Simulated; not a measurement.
**GaN (honeycomb monolayer): the G0W0 gap against the k mesh**

Aim: the G0W0 gap of GaN (honeycomb monolayer) on a series of meshes, at fixed bands and cutoff.

Program: an electronic-structure code. Level of theory: G0W0 on PBE, plane waves, PAW; PAW set soft_1. Results are calculated unless marked as measured.

Report form: the programs' logs are mostly left out.

### Step 1. The starting structure

The cell holds 2 atoms: 1 Ga and 1 N. Its edges and angles: a = 3.212 Å, b = 3.212 Å, c = 23.200 Å, α = 90.0°, β = 90.0°, γ = 120.0°. Vacuum lies along c.

The structure was relaxed with PBE. The runs that relaxed it are not among those shown. The Coulomb interaction is cut off across the vacuum.

### Step 2. The 3×3×1 mesh

G0W0 replaces the xc potential by the self-energy, built once from these orbitals. Only a window of levels is corrected, while the sums run over the empty bands that the input names. This step takes PAW set soft_1 files.

input.yaml

```yaml
crystal:
  lattice:
    - [3.2121602344, 0.0, 0.0]
    - [-1.6060801172, 2.781812364, 0.0]
    - [0.0, 0.0, 23.2]
  atoms:
    - { symbol: Ga, position: [0.3333333333, 0.6666666667, 0.4999998985] }
    - { symbol: "N", position: [0.6666666667, 0.3333333333, 0.5000001015] }
  periodic: [true, true, false]
kpoints:
  mp_grid: { grid: [3, 3, 1] }
hamiltonian:
  xc: pbe
  pseudopotentials: { kind: paw, paw: { folder: soft_1 } }
scf:
  occupations: { method: fixed }
gw:
  n_empty_bands: 252
  ecut_chi: 66.0
  qp_bands: [v2, c2]
  qp_kpoints: band_edges
  screening: { model: contour_deformation }
```

Launch:

```bash
$ dft run input.yaml --threads 3 --pin off --max-ram 92160MiB --backend cuda --events-out ev --progress --plain --runs-dir out --devices 1 --max-vram 13GiB
```

Elapsed: 8.8 s, on 1 × NVIDIA H100 80GB HBM3 (shared by 6 runs) with 3 threads of AMD EPYC 7R13 (Zen 3), shared host; peak memory 1.1 GiB.

This step gave:

* bands summed: 261
* plane waves in the screening matrix: 247
* q-points in the mesh: 9
* G0W0 gap on the mesh: 3.450 eV
* k of the valence top: 0.3333, 0.3333, 0
* k of the conduction bottom: 0, 0, 0
* starting gap on the mesh: 2.124 eV
* Z at the valence top: 0.6921
* Z at the conduction bottom: 0.7482
* least direct G0W0 gap on the computed points: 3.740 eV

The gap on the mesh goes from 2.12 eV to 3.45 eV, a correction of +1.33 eV. Between the two edge states, bare exchange in place of the xc potential would open the gap by 8.19 eV, and correlation takes back 6.87 eV.

### Step 3. The 6×6×1 mesh

Only the mesh changes. It samples the long-range screening, which converges on its own terms.

Changes to input.yaml since step 2:

```diff
@@ -10,3 +10,3 @@
 kpoints:
-  mp_grid: { grid: [3, 3, 1] }
+  mp_grid: { grid: [6, 6, 1] }
 hamiltonian:
```

It took 12 s on 1 × NVIDIA H100 80GB HBM3 (shared by 6 runs) with 3 threads; peak memory 1.3 GiB; 10 s of CPU time.

This step gave:

| Property | Result |
| --- | --- |
| bands summed | 261 |
| plane waves in the screening matrix | 247 |
| q-points in the mesh | 36 |
| G0W0 gap on the mesh | 4.061 eV |
| k of the valence top | 0.3333, 0.3333, 0 |
| k of the conduction bottom | 0, 0, 0 |
| starting gap on the mesh | 2.154 eV |
| Z at the valence top | 0.7326 |
| Z at the conduction bottom | 0.8019 |
| least direct G0W0 gap on the computed points | 4.345 eV |

Against the run with 3×3×1 mesh, 252 empty bands, screening to 66 eV, PAW set soft_1 files, the gap moves by +0.61 eV, while the start moved by +0.03 eV.

### Step 4. The 9×9×1 mesh

Changes to input.yaml since step 3:

```diff
@@ -10,3 +10,3 @@
 kpoints:
-  mp_grid: { grid: [6, 6, 1] }
+  mp_grid: { grid: [9, 9, 1] }
 hamiltonian:
```

Run time: 21 s. Hardware: 1 × NVIDIA H100 80GB HBM3 (shared by 6 runs) with 3 threads; peak memory 1.4 GiB; 26 s of CPU time.

Numbers from this step:

* bands summed: 261
* plane waves in the screening matrix: 247
* G0W0 gap on the mesh: 4.132 eV
* k of the valence top: 0.3333, 0.3333, 0
* k of the conduction bottom: 0, 0, 0
* starting gap on the mesh: 2.155 eV
* least direct G0W0 gap on the computed points: 4.407 eV

Against the run with 6×6×1 mesh, 252 empty bands, screening to 66 eV, PAW set soft_1 files, the gap moves by +0.07 eV.

### Step 5. The 12×12×1 mesh

Changes to input.yaml since step 4:

```diff
@@ -10,3 +10,3 @@
 kpoints:
-  mp_grid: { grid: [9, 9, 1] }
+  mp_grid: { grid: [12, 12, 1] }
 hamiltonian:
```

It took 42 s on 1 × NVIDIA H100 80GB HBM3 (shared by 6 runs) with 3 threads; peak memory 1.7 GiB.

This step gave:

- bands summed: 261
- plane waves in the screening matrix: 247
- G0W0 gap on the mesh: 4.136 eV
- k of the valence top: 0.3333, 0.3333, 0
- k of the conduction bottom: 0, 0, 0
- starting gap on the mesh: 2.156 eV
- least direct G0W0 gap on the computed points: 4.407 eV

Against the run with 9×9×1 mesh, 252 empty bands, screening to 66 eV, PAW set soft_1 files, the gap moves by +0.004 eV.

### Step 6. The meshes together

Times are wall times on 1 × NVIDIA H100 80GB HBM3 (shared by 6 runs) with 3 threads of AMD EPYC 7R13 (Zen 3), shared host, good to a factor of about two.

```csv
mesh,points,irreducible,start (eV),G0W0 (eV),shift (eV),mean of 1 + 4πα/V (set by the cell height),time
3×3×1,9,3,2.124,3.450,+1.326,2.09,8.8 s
6×6×1,36,7,2.154,4.061,+1.907,1.59,12 s
9×9×1,81,12,2.155,4.132,+1.976,1.53,21 s
12×12×1,144,19,2.156,4.136,+1.980,1.52,42 s
```

### Step 7. Summary of results

```json
{
  "3×3×1": "3.450 eV (shift +1.326)",
  "6×6×1": "4.061 eV (shift +1.907)",
  "9×9×1": "4.132 eV (shift +1.976)",
  "12×12×1": "4.136 eV (shift +1.980)",
  "settings": "PBE start, 252 empty bands, 66 eV"
}
```

**Reading.** The shift is +1.33 eV on 3×3×1 and +1.98 eV on 12×12×1; the last step moves it by +0.004 eV. The mean of 1 + 4πα/V (set by the cell height) ranges from 1.52 to 2.09 and ends at 1.52; the coarsest mesh overstates it. From 9 to 144 points the time grows 4.8-fold. Bands and cutoff are modest here, so the values stand off the basis limit. The many-body steps are scalar-relativistic: spin-orbit coupling is not in them.

[Paths, hosts, dates, memory and timing lines, banners, echoed tables and standing remarks are left out of the program output.]

[Logs are printed without paths, hosts, clocks, repeated set-up lines and the standing remarks that a program may print on its own settings, such as how far it seeks lower states.]

[Runs of the session that timed out or met a known fault of the program may be left out.]

[Cells called generated may have been cut or substituted from an entry of the Crystallography Open Database or the Materials Project.]

[Hosts, paths, dates, database ids (printed as entryN), source tags and the programs' standing remarks are cut or masked in the printed files.]
